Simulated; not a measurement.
# Stack of 2H-MoS2 under 2H-MoSSe, shifted by two thirds of the diagonal in a perpendicular field

What dipole does a perpendicular field induce in the stack of 2H-MoS2 under 2H-MoSSe, shifted by two thirds of the diagonal, and does the gap follow? A positive field points along +c.

Calculated with an electronic-structure code; plane-wave DFT, PBE-D3(BJ), built-in PAW.

This is a report of a sequence of runs, with most program output left out.

### 1. Set-up

The cell holds 6 atoms: 3 S, 2 Mo and 1 Se. Its edges and angles: a = 3.215 Å, b = 3.215 Å, c = 50.406 Å, α = 90.0°, β = 90.0°, γ = 120.0°. Regions: layer 1: 2H-MoS2, 3 atoms (2 S and 1 Mo); layer 2: 2H-MoSSe, 3 atoms (1 Se, 1 Mo and 1 S). Vacuum lies along c.

### 2. Relaxing the slab

The starting cell is a guess, so the in-plane lattice and the atoms are relaxed first, with the slab cut off from its images along the normal.

The input, input.yaml:

```yaml
crystal:
  lattice:
    - [3.215, 0.0, 0.0]
    - [-1.6075, 2.7842716732, 0.0]
    - [0.0, 0.0, 50.4056691145]
  atoms:
    - { symbol: S, position: [0.3333333333, 0.6666666667, 0.4037244294] }
    - { symbol: Mo, position: [0.0, 0.0, 0.4360878301] }
    - { symbol: S, position: [0.3333333333, 0.6666666667, 0.4684512308] }
    - { symbol: Se, position: [0.0, 0.0, 0.5289602976] }
    - { symbol: Mo, position: [0.6666666667, 0.3333333333, 0.5648377197] }
    - { symbol: S, position: [0.0, 0.0, 0.5962755706] }
  periodic: [true, true, false]
kpoints:
  mp_grid: { grid: [12, 12, 1] }
hamiltonian:
  xc: pbe
  dispersion: d3bj
scf:
  occupations: { method: fermi_dirac, width: 0.05 }
  convergence: { dr2_threshold: 1.0e-09 }
relax:
  f_tol: 0.004
  max_steps: 90
  cell: {}
output:
  write_potential: true
  write_density: true
  volumetric_format: npy
```

Started as:

```console
dft run input.yaml --threads 2 --pin off --max-ram 3072MiB --backend cpu --events-out ev --progress --plain --runs-dir out
```

It took 5.6 min on 2 threads of Intel Xeon at 2.50GHz (Skylake/Cascade Lake), shared host; peak memory 0.8 GiB.

The steps of the relaxation:

```tsv
step	energy less that of the first step (eV)	largest force component (eV/Å)	volume (Å³)
1	0.0000	1.4169	451.20
2	-0.0402	2.2704	448.60
3	-0.2381	0.2441	441.82
4	-0.2374	0.0572	442.83
5	-0.2434	0.0532	442.58
6	-0.2436	0.0036	442.61
7*	-0.2433	0.0037	442.61
```

Relaxation steps marked * repeat the geometry before them on a plane-wave basis chosen anew for their cell, so energy and pressure can jump there. Relaxation step 4 was tried and not accepted.

Forces are held to the 6 operations that the run works with; a distortion that breaks them can't arise in this run.

```tsv
cell as run	before	after	change
a (Å)	3.215	3.184	-1.0 %
b (Å)	3.215	3.184	-1.0 %
```

The atoms that moved most (Å, along periodic axes as changes of fractional coordinates times the final cell, across vacuum about the mean position):

```tsv
atom	dx	dy	dz	length
S1	0.000	0.000	0.181	0.181
S6	0.000	0.000	-0.162	0.162
Mo5	0.000	0.000	-0.122	0.122
Mo2	0.000	0.000	0.106	0.106
Se4	0.000	0.000	-0.032	0.032
S3	0.000	0.000	0.030	0.030
```

Final coordinates:

```cif
data_structure
_symmetry_space_group_name_H-M 'P 1'
_symmetry_Int_Tables_number 1
_cell_length_a 3.1842
_cell_length_b 3.1842
_cell_length_c 50.4057
_cell_angle_alpha 90.000
_cell_angle_beta 90.000
_cell_angle_gamma 120.000
_cell_volume 442.61
loop_
_atom_site_label
_atom_site_type_symbol
_atom_site_fract_x
_atom_site_fract_y
_atom_site_fract_z
_atom_site_occupancy
S1 S 0.33333 0.66667 0.40731 1
Mo2 Mo 0.00000 0.00000 0.43818 1
S3 S 0.33333 0.66667 0.46904 1
Se4 Se 0.00000 0.00000 0.52833 1
Mo5 Mo 0.66667 0.33333 0.56241 1
S6 S 0.00000 0.00000 0.59306 1
```

The lattice constant a goes from 3.215 to 3.184 Å.

### 3. Single point, field 0, start network

A sawtooth potential applies the field, turning back in the middle of the vacuum. With the dipole correction the typed value is the field outside the slab. The induced dipole is small, so the SCF threshold is tight.

The cell differs from the one that the last finished run ended in (c 50.406 → 27.363 Å).

The input, input.yaml:

```yaml
crystal:
  lattice:
    - [3.1842437167, 0.0, 0.0]
    - [-1.5921218584, 2.7576359505, 0.0]
    - [0.0, 0.0, 27.3630577488]
  atoms:
    - { symbol: S, position: [0.3333333333, 0.6666666667, 0.3289106094] }
    - { symbol: Mo, position: [0.0, 0.0, 0.3857899355] }
    - { symbol: S, position: [0.3333333333, 0.6666666667, 0.4426325103] }
    - { symbol: Se, position: [0.0, 0.0, 0.5518492577] }
    - { symbol: Mo, position: [0.6666666667, 0.3333333333, 0.6146306693] }
    - { symbol: S, position: [0.0, 0.0, 0.6710893906] }
kpoints:
  mp_grid: { grid: [18, 18, 1] }
  band_path:
    path: [[0, 0, 0], [0.5, 0, 0], [0.33333333, 0.33333333, 0], [0, 0, 0]]
    npoints: 16
hamiltonian:
  xc: pbe
  dispersion: d3bj
scf:
  occupations: { method: fermi_dirac, width: 0.02585 }
  convergence: { dr2_threshold: 1.0e-10 }
efield:
  axis: 3
  dipole_correction: true
  ramp_position: 0.97
  ramp_width: 0.06
  amplitude: 0
output:
  dos: { projected: true, e_range: [-6, 5] }
  write_potential: true
  write_density: true
  volumetric_format: npy
  elf: true
```

Run time: 64 s. Hardware: 2 threads; peak memory 0.71 GiB; 2.1 min of CPU time.

Numbers from this step:

```
dipole along the normal            : -0.03420 e·Å
gap along the path                 : 0.9063 eV
smallest direct gap along the path : 0.9417 eV
step between the vacuum levels     : 0.7047 eV
ionisation energy, upper face      : 5.923 eV
electron affinity, upper face      : 5.017 eV
ionisation energy, lower face      : 5.219 eV
gap, the smaller of path and mesh  : 0.9063 eV
```

Running mean over a fixed 2.7 Å (it still follows the layers) of the planar mean; the ramp of the sawtooth is left out. Table of electron's electrostatic potential energy less the Fermi level by z:

z (Å), electron's electrostatic potential energy less the Fermi level (eV) and a bar from the least value:
```
      3.5        4.8 #############################
      4.0        4.8 #############################
      4.5        4.8 #############################
      5.0        4.8 #############################
      5.5        4.8 #############################
      6.0        4.7 #############################
      6.5        4.6 ############################
      7.0        4.0 ###########################
      7.5        2.0 ########################
      8.0       -0.5 ####################
      8.5       -2.8 ################
      9.0       -6.1 ##########
      9.5      -10.1 ###
     10.0      -11.9 
     10.5      -11.8 
     11.0      -11.9 
     11.5      -10.8 ##
     12.0       -7.1 ########
     12.5       -3.6 ##############
     13.0       -1.8 #################
     13.5       -1.0 ###################
     14.0       -0.7 ###################
     14.5       -1.8 #################
     15.0       -4.0 ##############
     15.5       -7.6 #######
     16.0      -10.1 ###
     16.5      -10.6 ##
     17.0      -10.9 ##
     17.5      -11.0 ##
     18.0       -8.5 ######
     18.5       -4.4 #############
     19.0       -1.5 ##################
     19.5        0.9 ######################
     20.0        3.4 ##########################
     20.5        5.0 #############################
     21.0        5.4 ##############################
     21.5        5.4 ##############################
     22.0        5.5 ##############################
     22.5        5.5 ##############################
     23.0        5.5 ##############################
     23.5        5.5 ##############################
     24.0        5.5 ##############################
```

The density of states has structure finer than the step of the table below, so its rows give means over 0.2 eV, whole bins alone (the curve runs from -6 to 2.16 eV). Peaks (eV: height): -5.48: 9.17, -4.51: 11.1, -3.05: 8.66, -2.00: 11.9, 1.44: 11.5, 1.77: 11.4, 2.02: 8.73.

The density of states by energy, zero at the Fermi level of the run, which the smearing sets inside the gap; means over each step:

```tsv
energy (eV)	density of states (states/eV a cell)
-5.8	3.86
-5.6	4.45
-5.4	4.59
-5.2	4.96
-5.0	5.06
-4.8	2.82
-4.6	4.76
-4.4	6.54
-4.2	7.16
-4.0	3.52
-3.8	4.62
-3.6	6.27
-3.4	4.32
-3.2	5.43
-3.0	5.98
-2.8	4.60
-2.6	4.52
-2.4	4.82
-2.2	5.53
-2.0	6.66
-1.8	5.15
-1.6	5.00
-1.4	2.20
-1.2	3.27
-1.0	4.08
-0.8	2.34
-0.6	1.25
-0.4	0.0842
-0.2	0
0.0	0
0.2	0
0.4	0.0336
0.6	0.571
0.8	3.39
1.0	4.62
1.2	4.28
1.4	8.18
1.6	5.39
1.8	6.96
2.0	6.16
```

Projected DOS per atom over height of the atomic layer and energy from the Fermi level. Layers: S Mo S Se Mo S from below.

Ten even steps from '_' (0.00 states/eV) to '@' (2.86 states/eV), each cell a mean:
```
..++::::@@::
::**::::##..
--@@::__::__
..%%..______
____________
____________
____________
________::__
______::**--
__::__..::..
..++..----..
::==::==----
--__----::--
--::--..--::
==--==..::::
..::..--====
..::..::::::
--==------==
--::::......
======......
......----==
......--::..
```
Columns: height of the atomic layer (Å) from 9 to 18.4 (not evenly spaced); rows upwards: energy from the Fermi level (eV) from -5.96 to 2.14.

Electronic bands along the path, in eV, zero at the Fermi level of the run, which the smearing sets inside the gap:

```tsv
point	band 28	band 29	band 30	band 31	band 32	band 33	band 34	band 35
Γ	-1.58	-1.58	-1.03	-0.46	1.55	1.55	1.81	1.81
halfway	-1.98	-1.81	-1.79	-1.25	0.95	1.15	1.51	1.89
M	-2.21	-1.83	-1.18	-1.12	1.04	1.53	1.79	2.17
halfway	-2.79	-2.48	-1.53	-0.72	0.92	1.60	1.84	2.28
K	-3.35	-2.72	-1.22	-0.49	0.45	1.27	1.86	2.05
halfway	-2.22	-1.99	-1.67	-1.11	0.68	1.17	1.36	1.59
Γ	-1.58	-1.58	-1.03	-0.46	1.55	1.55	1.81	1.81
```

Valence density in the ca plane at fractional y = 1.000, with atoms of Mo and Se and S within 0.2 Å of it. It is the smooth field of the valence electrons, not physical close to the nuclei.

Ten steps, logarithmic in the rise over the least value, from '0' (0 e/Å³) to '9' (27 e/Å³), each cell a mean:
```
00000000000000000000114666421000012588521112
00000000000000000001112454211100001244321112
00000000000000000011221122122110000112111221
00000000000000000012221111122210000011112221
00000000000000000011221111122210000011112221
00000000000000000001112233211110001222221112
00000000000000000000113565321000012466421112
00000000000000000000114666521000012699621112
```
Columns run along c (16.0 Å, from fractional 0.06 to 0.65 of the cell), rows up along a (3.2 Å). Atoms in or near the plane, at fractional coordinates: Mo at (0.39, 0.00), Se at (0.55, 0.00).

Electrostatic potential energy in the ca plane at fractional y = 1.000, with atoms of Mo and Se and S within 0.2 Å of it. With pseudopotentials it is smooth inside the atoms' cores, unlike the true potential.

Ten even steps from '0' (-44 eV) to '9' (8 eV), each cell a mean:
```
99999999999999999999973000178999996577568986
99999999999999999999986212588999998655578888
99999999999999999998888777888899999887887678
99999999999999999987788888887789999999886557
99999999999999999998788888887789999998886567
99999999999999999999887545788899999766788788
99999999999999999999984000378999997565578887
99999999999999999999972000168999996677568986
```
Columns run along c (16.0 Å, from fractional 0.06 to 0.65 of the cell; values clipped at the 3rd and 97th percentile), rows up along a (3.2 Å). Atoms in or near the plane, at fractional coordinates: Mo at (0.39, 0.00), Se at (0.55, 0.00).

ELF in the ca plane at fractional y = 1.000, with atoms of Mo and Se and S within 0.2 Å of it. It is the smooth field of the valence electrons, not physical close to the nuclei.

Ten even steps from '0' (0.00) to '9' (0.94), each cell a mean:
```
00000000122376673221005896357522574279986310
00000012344246642443102788777422478899863100
00000246777522225777510256664222246765320000
00001467888642347888730011221133212210000000
00001357887632236787620123442123223432100000
00000124566324323665301578776321368888642000
00000001232267752331003897667522587689985200
00000000012475574210005985136522572069986310
```
Columns run along c (16.0 Å, from fractional 0.20 to 0.79 of the cell), rows up along a (3.2 Å). Atoms in or near the plane, at fractional coordinates: Mo at (0.39, 0.00), Se at (0.55, 0.00), S at (0.67, 0.00).

The gap is 0.91 eV, with the valence edge 5.92 eV and the conduction edge 5.02 eV under the upper vacuum level.

### 4. Atoms held, field 0.1 V/Å

input.yaml: that of step 3 with these lines changed.

```diff
@@ -26,7 +26,6 @@
   dipole_correction: true
-  ramp_position: 0.97
-  ramp_width: 0.06
-  amplitude: 0
+  ramp_position: 0.9543
+  ramp_width: 0.0914
+  amplitude: 0.1
 output:
-  dos: { projected: true, e_range: [-6, 5] }
   write_potential: true
@@ -34,2 +33 @@
   volumetric_format: npy
-  elf: true
```

The job ended after 64 s (2 threads; peak memory 0.7 GiB).

The dipole is 0.0171 e·Å, 0.0513 e·Å from its value without field, and the gap 0.844 eV.

### 5. Atoms held, field -0.1 V/Å

input.yaml: that of step 4 with these lines changed.

```diff
@@ -28,3 +28,3 @@
   ramp_width: 0.0914
-  amplitude: 0.1
+  amplitude: -0.1
 output:
```

The job ended after 64 s (2 threads; peak memory 0.7 GiB).

The dipole is -0.0854 e·Å, -0.0512 e·Å from its value without field, and the gap 0.964 eV.

### 6. Response, atoms held

This step: plane-wave DFT, PBE-D3(BJ), built-in PAW; response to a field along the normal, atoms held.

The dipoles give the slope, and the difference of two potentials shows where the field is screened.

This step gave:

```
equivalent conductor thickness p/(ε₀AE) : 10.56 Å
distance between the outer atoms        : 9.363 Å
```

The dipole of the cell by applied field:

```tsv
applied field (V/Å)	dipole of the cell (e·Å)
-0.1000	-0.0854
0.0000	-0.0342
0.1000	0.0171
```

Local field over the applied field, running mean. From the potentials at -0.1 and 0.1 V/Å; running mean over 2.8 Å. Local field over applied field against z:

```tsv
z (Å)	local field over applied field
4.5	0.999
5.0	0.996
5.5	0.988
6.0	0.965
6.5	0.910
7.0	0.803
7.5	0.656
8.0	0.495
8.5	0.334
9.0	0.196
9.5	0.102
10.0	0.0554
10.5	0.0382
11.0	0.0451
11.5	0.0709
12.0	0.119
12.5	0.178
13.0	0.220
13.5	0.234
14.0	0.224
14.5	0.184
15.0	0.123
15.5	0.0722
16.0	0.0449
16.5	0.0328
17.0	0.0389
17.5	0.0652
18.0	0.122
18.5	0.229
19.0	0.376
19.5	0.540
20.0	0.698
20.5	0.837
21.0	0.929
21.5	0.973
22.0	0.991
22.5	0.997
23.0	0.999
```

Electrons, planar mean, per unit field. The induced electron density by z:

```tsv
z (Å)	induced electron density (e/Å³ per V/Å)
4.5	4.4e-6
5.0	1.4e-5
5.5	4.4e-5
6.0	1.3e-4
6.5	3.7e-4
7.0	9.9e-4
7.5	0.00231
8.0	0.00362
8.5	0.00205
9.0	9.6e-4
9.5	3.8e-4
10.0	-4.3e-4
10.5	1.2e-4
11.0	2.3e-4
11.5	-9.9e-5
12.0	-6.8e-4
12.5	-0.00112
13.0	-0.00188
13.5	-1.6e-4
14.0	0.00171
14.5	0.00130
15.0	7.6e-4
15.5	4.9e-4
16.0	-5.2e-4
16.5	-2.1e-4
17.0	1.8e-4
17.5	3.5e-4
18.0	-7.3e-4
18.5	-8.8e-4
19.0	-0.00279
19.5	-0.00342
20.0	-0.00187
20.5	-7.6e-4
21.0	-2.8e-4
21.5	-9.8e-5
22.0	-3.3e-5
22.5	-1.1e-5
23.0	-3.3e-6
```

The smaller of the gaps on the path and on the k-mesh, counted as 0 under 0.03 eV. Table of gap by applied field:

```tsv
applied field (V/Å)	gap (eV)
-0.1000	0.964
0.0000	0.906
0.1000	0.845
```

By hand: between -0.1 and 0.1 V/Å the dipole changes by 0.1025 e·Å, a slope of 0.5124 e·Å²/V. A perfect conductor of thickness t has p = ε₀AEt, so t = 180.95 × 0.5124 / 8.781 = 10.56 Å (e/ε₀ = 180.95 V·Å, A in Å²).

The induced dipole is that of a conductor 10.56 Å thick.

### 7. Outcome

```
gap without field                          : 0.906 eV
ionisation energy, upper face              : 5.92 eV
electron affinity, upper face              : 5.02 eV
step between the vacuum levels             : 0.705 eV
equivalent conductor thickness, atoms held : 10.6 Å
```

In words: The induced dipole equals that of a perfect conductor 10.56 Å thick, while the outer atoms lie 9.36 Å apart; an out-of-plane ε follows only once a thickness t is chosen, by 1 − 1/ε = 10.56 Å / t. The two faces differ: the vacuum level above lies 0.70 eV higher than the one below. The gap goes from 0.91 eV to 0.96 eV at -0.1 V/Å. With the field reversed the gap is 0.84 eV at 0.1 V/Å. Semilocal functionals give gaps that are too small, and excitons are not included. Spin-orbit coupling is left out, which matters for the bands of elements this heavy.

[Logs are printed without paths, hosts, clocks, repeated set-up lines and the standing remarks that a program may print on its own settings, such as how far it seeks lower states.]

[Hosts, paths, dates, database ids (printed as entryN), source tags and the programs' standing remarks are cut or masked in the printed files.]

[Maps of the electrostatic potential energy from the program leave out the sawtooth potential of an applied field or a dipole correction, so their vacuum need not be flat; planar profiles and work functions include it.]

[The density of states shown here was stored with 400 of the rows of the run's finer table, so its peaks can read low, often by over a quarter, or be missed, and its means over a window can be off by a tenth or more.]
